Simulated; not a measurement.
# 1T-GeS2 monolayer in a perpendicular field, part 2 of 2

What dipole does a perpendicular field induce in the 1T-GeS2 monolayer, and does the gap follow? A positive field points along +c.

Plane-wave DFT, PBE-D3(BJ), built-in PAW.

So far. Step 2 (Relaxing the slab): The lattice constant a goes from 3.450 to 3.414 Å.

### Step 3. Single point, field 0

A sawtooth potential applies the field, turning back in the middle of the vacuum. With the dipole correction the typed value is the field outside the slab. The induced dipole is small, so the SCF threshold is tight.

The cell differs from the one that the last finished run ended in (c 34.589 → 20.797 Å).

input.yaml

```yaml
crystal:
  lattice:
    - [3.4135770615, 0.0, 0.0]
    - [-1.7067885307, 2.956244453, 0.0]
    - [0.0, 0.0, 20.7965874333]
  atoms:
    - { symbol: S, position: [0.6666666667, 0.3333333333, 0.4327633093] }
    - { symbol: Ge, position: [0.0, 0.0, 0.5] }
    - { symbol: S, position: [0.3333333333, 0.6666666667, 0.5672366907] }
kpoints:
  mp_grid: { grid: [18, 18, 1] }
  band_path:
    path: [[0, 0, 0], [0.5, 0, 0], [0.33333333, 0.33333333, 0], [0, 0, 0]]
    npoints: 16
hamiltonian:
  xc: pbe
  dispersion: d3bj
scf:
  occupations: { method: fermi_dirac, width: 0.02585 }
  convergence: { dr2_threshold: 1.0e-10 }
efield:
  axis: 3
  dipole_correction: true
  ramp_position: 0.97
  ramp_width: 0.06
  amplitude: 0
output:
  dos: { projected: true, e_range: [-6, 5] }
  write_potential: true
  write_density: true
  volumetric_format: npy
  elf: true
```

Run with:

```bash
> dft run input.yaml --threads 2 --pin off --max-ram 3072MiB --backend cpu --events-out ev --progress --plain --runs-dir out
```

Numbers of over 12 decimals in the logs are rounded to 6 here.

What it wrote:

```text
[...]
Crystal: 3 atoms, lattice volume = 209.866 Å³
Basis set: ecut = 420 eV, 4089 PW (Γ)
Bands: 17, of which v1, the nominal top of the filled ones, is band 13 counted from 1 (12 counted from 0)
Symmetry: 6 space group operations
k-points: 37 of 324 (time reversal used)
[...]
SCF iter   1: F=—  HF=-6100.405380 eV  |F-HF|=—  |Δ(HF+E_count)|=         —  Δρ=1.17e-3  dr2=8.67e-3  ethr=1.77e-3  p=0.000 e·Å  D=1.95e-14 V/Å  ΔV_dip=-0.00 eV  dr2_dipole=1.88e-9  V_vac-E_F(+/−)=5.86/5.86 eV  ⟨swp⟩=8.9  Hψ=4309  notcnv=0
efield: sawtooth ramp at fractional position 0.9700 (set: `efield.ramp_position`, or a place that a band, a saddle search or an elastic batch's reference lends), width 0.0600; the density the first Hamiltonian is built on has a dipole p = 0.000 e·Å; the dipole correction subtracts the counter field D = 1.95e-14 V/Å, which shifts the + side's vacuum level by -0.00 eV against the − side's; the planar-averaged density in the ramp window peaks in size at 1.2e-5 e/Å³
[...]
SCF iter   2: F=—  HF=-6100.407186 eV  |F-HF|=—  |Δ(HF+E_count)|=   1.81e-3  Δρ=9.88e-4  dr2=6.52e-3  ethr=3.34e-5  p=-0.000 e·Å  D=-2.85e-5 V/Å  ΔV_dip=0.00 eV  dr2_dipole=3.95e-8  V_vac-E_F(+/−)=6.05/6.05 eV  ⟨swp⟩=3.8  Hψ=1784  notcnv=0
[...]
SCF iter  11: F=-6100.406971 eV  HF=-6100.406971 eV  |F-HF|=5.46e-12  |Δ(HF+E_count)|=  3.64e-11  Δρ=4.89e-8  dr2=1.30e-11  ethr=1.00e-12  p=-0.000 e·Å  D=-8.30e-8 V/Å  ΔV_dip=0.00 eV  dr2_dipole=1.26e-13  V_vac-E_F(+/−)=6.01/6.01 eV  ⟨swp⟩=3.4  Hψ=1739  notcnv=0
SCF 1 converged in 11 iterations: F = -6100.406971 eV  dr2 = 1.30e-11
[...]
NSCF: frozen V_eff on 49 k-points
efield: sawtooth ramp at fractional position 0.9700 (kept from the solve that this one continues, or follows in the run), width 0.0600; the density the first Hamiltonian is built on has a dipole p = -0.000 e·Å; the dipole correction subtracts the counter field D = -8.30e-8 V/Å, which shifts the + side's vacuum level by +0.00 eV against the − side's; the planar-averaged density in the ramp window peaks in size at 1.0e-5 e/Å³
WARN: The output density's exchange-correlation potential varies sharply where the density is thin. Do not read a vacuum level from v_tot or v_xc, or from such a field of the output density. On a cell that repeats whose density bears no net charge and no dipole along the vacuum's axis use v_es (v_loc + v_h of the components); under efield.dipole_correction with no amplitude use v_es + v_field, which holds any externa [...]
SCF converged after 11 iterations
Free energy (F): -6100.406971 eV
[...]
Internal energy: -6100.406971 eV  (E = F + TS)
E sigma→0 (E₀):  -6100.406971 eV
Entropy (-TS):   -0.000000 eV (-0.000 meV/atom)
Fermi energy:    -2.376024 eV
Dipole field:    D = 0.000000 V/Å  (p = 0.000000 e·Å, saw-weighted, corrected)
Work function:   Φ+ = 6.0134 eV   Φ− = 6.0134 eV
Levels:          The Fermi level and band energies are counted from a zero that moves with the ramp; work functions are not
[...]
--- Band table (eV; the first three rows and the last of 37) ---
  k-point 0: bands = [... 9 lower, -3.2879, -3.2879, -2.9359, -2.9359, -0.3908, 1.3460, 2.1654, 2.1654]
  k-point 1: bands = [... 9 lower, -3.7233, -3.4808, -3.0775, -2.8383, -0.1871, 1.5713, 2.1306, 2.2563]
  k-point 2: bands = [... 9 lower, -3.9617, -3.8306, -3.5524, -2.7540, 0.0749, 1.8016, 2.4604, 2.5048]
  k-point 36: bands = [... 9 lower, -7.1720, -6.8138, -3.7710, -3.7710, -0.6506, 3.3233, 3.3233, 4.5234]
```

The job ended after 12 s (2 threads of Arm Neoverse V1, shared host; peak memory 0.47 GiB).

Reading the cycles: dr2 is the Hartree energy of the density residual (eV), the measure of convergence; HF is the Harris–Foulkes estimate of the energy, which meets the free energy F at convergence.

This step gave:

| Property | Result |
| --- | --- |
| dipole along the normal | 4.45e-7 e·Å |
| gap along the path | 0.7158 eV |
| smallest direct gap along the path | 1.173 eV |
| ionisation energy, upper face | 6.384 eV |
| electron affinity, upper face | 5.669 eV |
| gap, the smaller of path and mesh | 0.7158 eV |

Running mean over a fixed 2.7 Å (it still follows the layers) of the planar mean; the ramp of the sawtooth is left out. Table of electron's electrostatic potential energy less the Fermi level by z:

z (Å), electron's electrostatic potential energy less the Fermi level (eV) and a bar from the least value:
```
     2.89       6.01 ##############################
     3.32       6.01 ##############################
     3.75       6.01 ##############################
     4.04       6.01 ##############################
     4.48       6.01 ##############################
     4.91       6.01 ##############################
     5.34       6.01 ##############################
     5.78       6.00 ##############################
     6.07       5.97 ##############################
     6.50       5.86 ##############################
     6.93       5.42 #############################
     7.37       4.07 #########################
     7.80       2.17 #####################
     8.23       0.22 ################
     8.52      -1.02 #############
     8.95      -3.13 #########
     9.39      -5.20 ####
     9.82      -6.43 #
    10.25      -6.77 
    10.54      -6.77 
    10.98      -6.43 #
    11.41      -5.20 ####
    11.84      -3.13 #########
    12.28      -1.02 #############
    12.56       0.22 ################
    13.00       2.17 #####################
    13.43       4.07 #########################
    13.86       5.42 #############################
    14.30       5.86 ##############################
    14.73       5.97 ##############################
    15.02       6.00 ##############################
    15.45       6.01 ##############################
    15.89       6.01 ##############################
    16.32       6.01 ##############################
    16.75       6.01 ##############################
    17.04       6.01 ##############################
    17.47       6.01 ##############################
    17.91       6.01 ##############################
```

The density of states has structure finer than the step of the table below, so its rows give means over 0.2 eV, whole bins alone (the curve runs from -6 to 2.33 eV). Peaks (eV: height): -5.23: 2.90, -3.02: 4.86, -1.56: 3.96, -1.26: 9.20, -0.93: 9.23, 1.72: 2.26.

The density of states by energy, zero at the Fermi level of the run, which the smearing sets inside the gap; means over each step:

energy (eV), density of states (states/eV a cell) and a bar:
```
     -5.8       0.03 
     -5.6       1.09 ########
     -5.4       1.41 ##########
     -5.2       2.06 ###############
     -5.0       1.11 ########
     -4.8       0.87 ######
     -4.6       1.07 ########
     -4.4       1.08 ########
     -4.2       1.26 #########
     -4.0       1.48 ###########
     -3.8       1.49 ###########
     -3.6       1.60 ###########
     -3.4       1.73 ############
     -3.2       2.69 ###################
     -3.0       3.12 ######################
     -2.8       1.38 ##########
     -2.6       1.10 ########
     -2.4       0.93 #######
     -2.2       0.86 ######
     -2.0       0.95 #######
     -1.8       2.29 ################
     -1.6       3.01 #####################
     -1.4       3.45 ########################
     -1.2       4.24 ##############################
     -1.0       3.85 ###########################
     -0.8       2.51 ##################
     -0.6       1.49 ###########
     -0.4       0.78 ######
     -0.2       0.00 
      0.0       0.00 
      0.2       0.00 
      0.4       0.26 ##
      0.6       0.53 ####
      0.8       0.55 ####
      1.0       0.63 ####
      1.2       0.72 #####
      1.4       0.87 ######
      1.6       1.28 #########
      1.8       1.70 ############
      2.0       1.13 ########
      2.2       0.96 #######
```

Projected DOS per atom over height of the atomic layer and energy from the Fermi level. Layers: S Ge S from below.

Ten even steps from '_' (0.00 states/eV) to '@' (1.93 states/eV), each cell a mean:
```
......
::::::
......
__..__
______
______
______
::__::
%%__%%
@@__@@
**__**
::__::
......
::..::
++--++
--::--
::::::
::..::
......
::::::
::::::
______
```
Columns: height of the atomic layer (Å) from 9 to 11.8; rows upwards: energy from the Fermi level (eV) from -5.96 to 2.32.

Electronic bands along the path, in eV, zero at the Fermi level of the run, which the smearing sets inside the gap:

```tsv
point	band 10	band 11	band 12	band 13	band 14	band 15	band 16	band 17
Γ	-0.91	-0.91	-0.56	-0.56	1.99	3.72	4.54	4.54
halfway	-2.65	-2.37	-1.35	-0.50	1.71	4.71	5.69	5.69
M	-3.15	-2.96	-1.29	-0.83	0.34	4.43	5.52	5.65
halfway	-4.24	-3.32	-1.49	-1.21	1.40	5.48	5.79	5.90
K	-4.80	-4.44	-1.40	-1.40	1.73	5.70	5.70	6.90
halfway	-3.84	-2.08	-1.56	-0.95	2.20	4.89	5.82	5.90
Γ	-0.91	-0.91	-0.56	-0.56	1.99	3.72	4.54	4.54
```

The electronic bands as a text plot (rows in eV, shown from -8.4 to 4.5 only):

```
    4.3 |++++++++        ++++++                           +++++++
    3.7 |+++                                                   ++
    3.2 |
    2.7 |   ++++                                         ++++
    2.1 |+++    +++                            ++++++++++    ++++
    1.6 |          ++              ++++++++++++
    1.0 |            +++         ++
    0.5 |               +++++++++
    0.0 |
   -0.6 |*********************                            *******
   -1.1 |******    ********************** ****************** ****
   -1.6 |**********               ************** ****************
   -2.2 |   *   ****                            *  ***    ***
   -2.7 |    ***   ******   ***                  **      ***
   -3.3 |       *    ****************          **      ***
   -3.8 |        **             **   **     ***  ******
   -4.3 |          **             ***  ***** ****   **
   -4.9 |            ***             ********   ****
   -5.4 |               ****   *******       ***
   -5.9 |******             ***                           *******
   -6.5 |      *****                                  ****
   -7.0 |           **                             ***
   -7.6 |             **                         **
   -8.1 |               ****                   **
         Γ                   M           K                      Γ
```

ELF in the ca plane at fractional y = 0.000, with atoms of Ge within 0.2 Å of it. It is the smooth field of the valence electrons, not physical close to the nuclei.

Values, 5 rows by 16 columns, each cell a mean:
```
0.00 0.00 0.00 0.00 0.00 0.01 0.06 0.24 0.20 0.25 0.19 0.04 0.00 0.00 0.00 0.00
0.00 0.00 0.00 0.00 0.00 0.07 0.43 0.63 0.38 0.45 0.62 0.35 0.04 0.00 0.00 0.00
0.00 0.00 0.00 0.00 0.00 0.13 0.63 0.74 0.34 0.45 0.76 0.54 0.07 0.00 0.00 0.00
0.00 0.00 0.00 0.00 0.00 0.04 0.30 0.52 0.36 0.42 0.50 0.23 0.02 0.00 0.00 0.00
0.00 0.00 0.00 0.00 0.00 0.00 0.03 0.18 0.17 0.20 0.13 0.02 0.00 0.00 0.00 0.00
```
Columns run along c (16.0 Å, from fractional 0.08 to 0.85 of the cell), rows up along a (3.4 Å). Atoms in or near the plane, at fractional coordinates: Ge at (0.50, 0.00).

Valence density in the ca plane at fractional y = 0.000, with atoms of Ge within 0.2 Å of it. It is the smooth field of the valence electrons, not physical close to the nuclei.

Ten steps, logarithmic in the rise over the least value, from '0' (0 e/Å³) to '9' (39 e/Å³), each cell a mean:
```
00000000000000000000012686210000000000000000
00000000000000000000011232110000000000000000
00000000000000000000111111111000000000000000
00000000000000000001111000111100000000000000
00000000000000000001111000111100000000000000
00000000000000000001111111111100000000000000
00000000000000000000011111110000000000000000
00000000000000000000012464210000000000000000
00000000000000000000013797210000000000000000
```
Columns run along c (16.0 Å, from fractional 0.08 to 0.85 of the cell), rows up along a (3.4 Å). Atoms in or near the plane, at fractional coordinates: Ge at (0.50, 0.00).

Electrostatic potential energy in the ca plane at fractional y = 0.000, with atoms of Ge within 0.2 Å of it. With pseudopotentials it is smooth inside the atoms' cores, unlike the true potential.

Ten even steps from '0' (-30 eV) to '9' (4 eV), each cell a mean:
```
99999999999999999999861000178999999999999999
99999999999999999999875101578999999999999999
99999999999999999998887666788899999999999999
99999999999999999998778888877899999999999999
99999999999999999987778888877789999999999999
99999999999999999998778777877899999999999999
99999999999999999999886424688999999999999999
99999999999999999999872000378999999999999999
99999999999999999999860000168999999999999999
```
Columns run along c (16.0 Å, from fractional 0.08 to 0.85 of the cell; values clipped at the 3rd and 97th percentile), rows up along a (3.4 Å). Atoms in or near the plane, at fractional coordinates: Ge at (0.50, 0.00).

The gap is 0.72 eV, with the valence edge 6.38 eV and the conduction edge 5.67 eV under the upper vacuum level.

### Step 4. Single point, field 0.1 V/Å

Edit input.yaml of step 3 so:

```diff
@@ -25,5 +25,4 @@
   ramp_width: 0.06
-  amplitude: 0
+  amplitude: 0.1
 output:
-  dos: { projected: true, e_range: [-6, 5] }
   write_potential: true
@@ -31,2 +30 @@
   volumetric_format: npy
-  elf: true
```

What it wrote:

```text
[...]
Crystal: 3 atoms, lattice volume = 209.866 Å³
Basis set: ecut = 420 eV, 4089 PW (Γ)
Bands: 17, of which v1, the nominal top of the filled ones, is band 13 counted from 1 (12 counted from 0)
Symmetry: 6 space group operations
k-points: 37 of 324 (time reversal used)
[...]
--- Band table (eV; the first three rows and the last of 37) ---
  k-point 0: bands = [... 9 lower, -3.2885, -3.2885, -2.9362, -2.9362, -0.3915, 1.3456, 2.1650, 2.1650]
  k-point 1: bands = [... 9 lower, -3.7237, -3.4813, -3.0778, -2.8386, -0.1877, 1.5708, 2.1286, 2.2559]
  k-point 2: bands = [... 9 lower, -3.9621, -3.8311, -3.5527, -2.7544, 0.0744, 1.8000, 2.4559, 2.5044]
  k-point 36: bands = [... 9 lower, -7.1711, -6.8142, -3.7775, -3.7653, -0.6510, 3.3160, 3.3294, 4.5228]
[key lines of the parts left out:]
SCF converged after 12 iterations
Free energy (F): -6100.408293 eV
Fermi energy:    -2.376412 eV
Dipole field:    D = 0.022790 V/Å  (p = 0.026432 e·Å, saw-weighted, corrected)
```

Wall time 13 s (2 threads); peak memory 0.45 GiB.

The dipole is 0.0264 e·Å, and the gap 0.716 eV.

### Step 5. Atoms held, field -0.1 V/Å

Edit input.yaml of step 4 so:

```diff
@@ -25,3 +25,3 @@
   ramp_width: 0.06
-  amplitude: 0.1
+  amplitude: -0.1
 output:
```

What it wrote:

```text
[...]
Crystal: 3 atoms, lattice volume = 209.866 Å³
Basis set: ecut = 420 eV, 4089 PW (Γ)
Bands: 17, of which v1, the nominal top of the filled ones, is band 13 counted from 1 (12 counted from 0)
Symmetry: 6 space group operations
k-points: 37 of 324 (time reversal used)
[...]
--- Band table (eV; the first three rows and the last of 37) ---
  k-point 0: bands = [... 9 lower, -3.2885, -3.2885, -2.9362, -2.9362, -0.3915, 1.3456, 2.1650, 2.1650]
  k-point 1: bands = [... 9 lower, -3.7237, -3.4813, -3.0778, -2.8386, -0.1877, 1.5708, 2.1286, 2.2559]
  k-point 2: bands = [... 9 lower, -3.9621, -3.8311, -3.5527, -2.7544, 0.0744, 1.8000, 2.4559, 2.5044]
  k-point 36: bands = [... 9 lower, -7.1711, -6.8142, -3.7775, -3.7653, -0.6510, 3.3160, 3.3294, 4.5228]
[key lines of the parts left out:]
SCF converged after 12 iterations
Free energy (F): -6100.408293 eV
Fermi energy:    -2.376412 eV
Dipole field:    D = -0.022790 V/Å  (p = -0.026432 e·Å, saw-weighted, corrected)
```

Run time: 13 s. Hardware: 2 threads; peak memory 0.45 GiB.

The dipole is -0.0264 e·Å, and the gap 0.716 eV.

### Step 6. Response, atoms held

This step: plane-wave DFT, PBE-D3(BJ), built-in PAW; response to a field along the normal, atoms held.

The dipoles give the slope, and the difference of two potentials shows where the field is screened.

Numbers from this step:

* equivalent conductor thickness p/(ε₀AE): 4.740 Å
* distance between the outer atoms: 2.797 Å

Dipole of the cell against applied field:

```tsv
applied field (V/Å)	dipole of the cell (e·Å)
-0.1000	-0.0264
0.0000	4.4e-7
0.1000	0.0264
```

Local field over the applied field, running mean. From the potentials at -0.1 and 0.1 V/Å; running mean over 2.5 Å. Table of local field over applied field by z:

```tsv
z (Å)	local field over applied field
4.04	1.000
4.33	0.999
4.77	0.998
5.05	0.997
5.49	0.992
5.78	0.984
6.07	0.970
6.50	0.928
6.79	0.879
7.08	0.808
7.51	0.672
7.80	0.570
8.23	0.411
8.52	0.309
8.81	0.222
9.24	0.132
9.53	0.0959
9.82	0.0725
10.25	0.0517
10.54	0.0517
10.98	0.0725
11.26	0.0959
11.55	0.132
11.99	0.222
12.28	0.309
12.56	0.411
13.00	0.570
13.29	0.672
13.72	0.808
14.01	0.879
14.30	0.928
14.73	0.970
15.02	0.984
15.31	0.992
15.74	0.997
16.03	0.998
16.46	0.999
16.75	1.000
```

Electrons, planar mean, per unit field. Table of induced electron density by z:

z (Å), induced electron density (e/Å³ per V/Å) and a bar from the least value:
```
     4.04    0.00000 ###############
     4.33    0.00000 ###############
     4.77    0.00001 ###############
     5.05    0.00001 ###############
     5.49    0.00003 ###############
     5.78    0.00007 ###############
     6.07    0.00013 ################
     6.50    0.00035 #################
     6.79    0.00063 ##################
     7.08    0.00110 ####################
     7.51    0.00229 #########################
     7.80    0.00323 #############################
     8.23    0.00342 ##############################
     8.52    0.00222 #########################
     8.81    0.00122 ####################
     9.24    0.00105 ####################
     9.53   -0.00005 ###############
     9.82   -0.00126 #########
    10.25   -0.00049 #############
    10.54    0.00049 #################
    10.98    0.00126 #####################
    11.26    0.00005 ###############
    11.55   -0.00105 ##########
    11.99   -0.00122 ##########
    12.28   -0.00222 #####
    12.56   -0.00342 
    13.00   -0.00323 #
    13.29   -0.00229 #####
    13.72   -0.00110 ##########
    14.01   -0.00063 ############
    14.30   -0.00035 #############
    14.73   -0.00013 ##############
    15.02   -0.00007 ###############
    15.31   -0.00003 ###############
    15.74   -0.00001 ###############
    16.03   -0.00001 ###############
    16.46    0.00000 ###############
    16.75    0.00000 ###############
```

The smaller of the gaps on the path and on the k-mesh, counted as 0 under 0.03 eV. The gap stays at 0.716 eV for applied field from -0.1 to 0.1 V/Å.

By hand: between -0.1 and 0.1 V/Å the dipole changes by 0.05286 e·Å, a slope of 0.2643 e·Å²/V. A perfect conductor of thickness t has p = ε₀AEt, so t = 180.95 × 0.2643 / 10.091 = 4.74 Å (e/ε₀ = 180.95 V·Å, A in Å²).

The induced dipole is that of a conductor 4.74 Å thick.

### Step 7. Outcome

```yaml
gap_without_field: 0.716 eV
ionisation_energy_upper_face: 6.38 eV
electron_affinity_upper_face: 5.67 eV
equivalent_conductor_thickness_atoms_held: 4.74 Å
```

What this shows: The induced dipole equals that of a perfect conductor 4.74 Å thick, while the outer atoms lie 2.80 Å apart; an out-of-plane ε follows only once a thickness t is chosen, by 1 − 1/ε = 4.74 Å / t. The gap stays within 0.01 eV of 0.72 eV over the fields run, up to 0.1 V/Å in size. Semilocal functionals give gaps that are too small, and excitons are not included. Spin-orbit coupling is left out.

[Logs are printed without paths, hosts, clocks, repeated set-up lines and the standing remarks that a program may print on its own settings, such as how far it seeks lower states.]

[Hosts, paths, dates, database ids (printed as entryN), source tags and the programs' standing remarks are cut or masked in the printed files.]

[Maps of the electrostatic potential energy from the program leave out the sawtooth potential of an applied field or a dipole correction, so their vacuum need not be flat; planar profiles and work functions include it.]

[The density of states shown here was stored with 400 of the rows of the run's finer table, so its peaks can read low, often by over a quarter, or be missed, and its means over a window can be off by a tenth or more.]
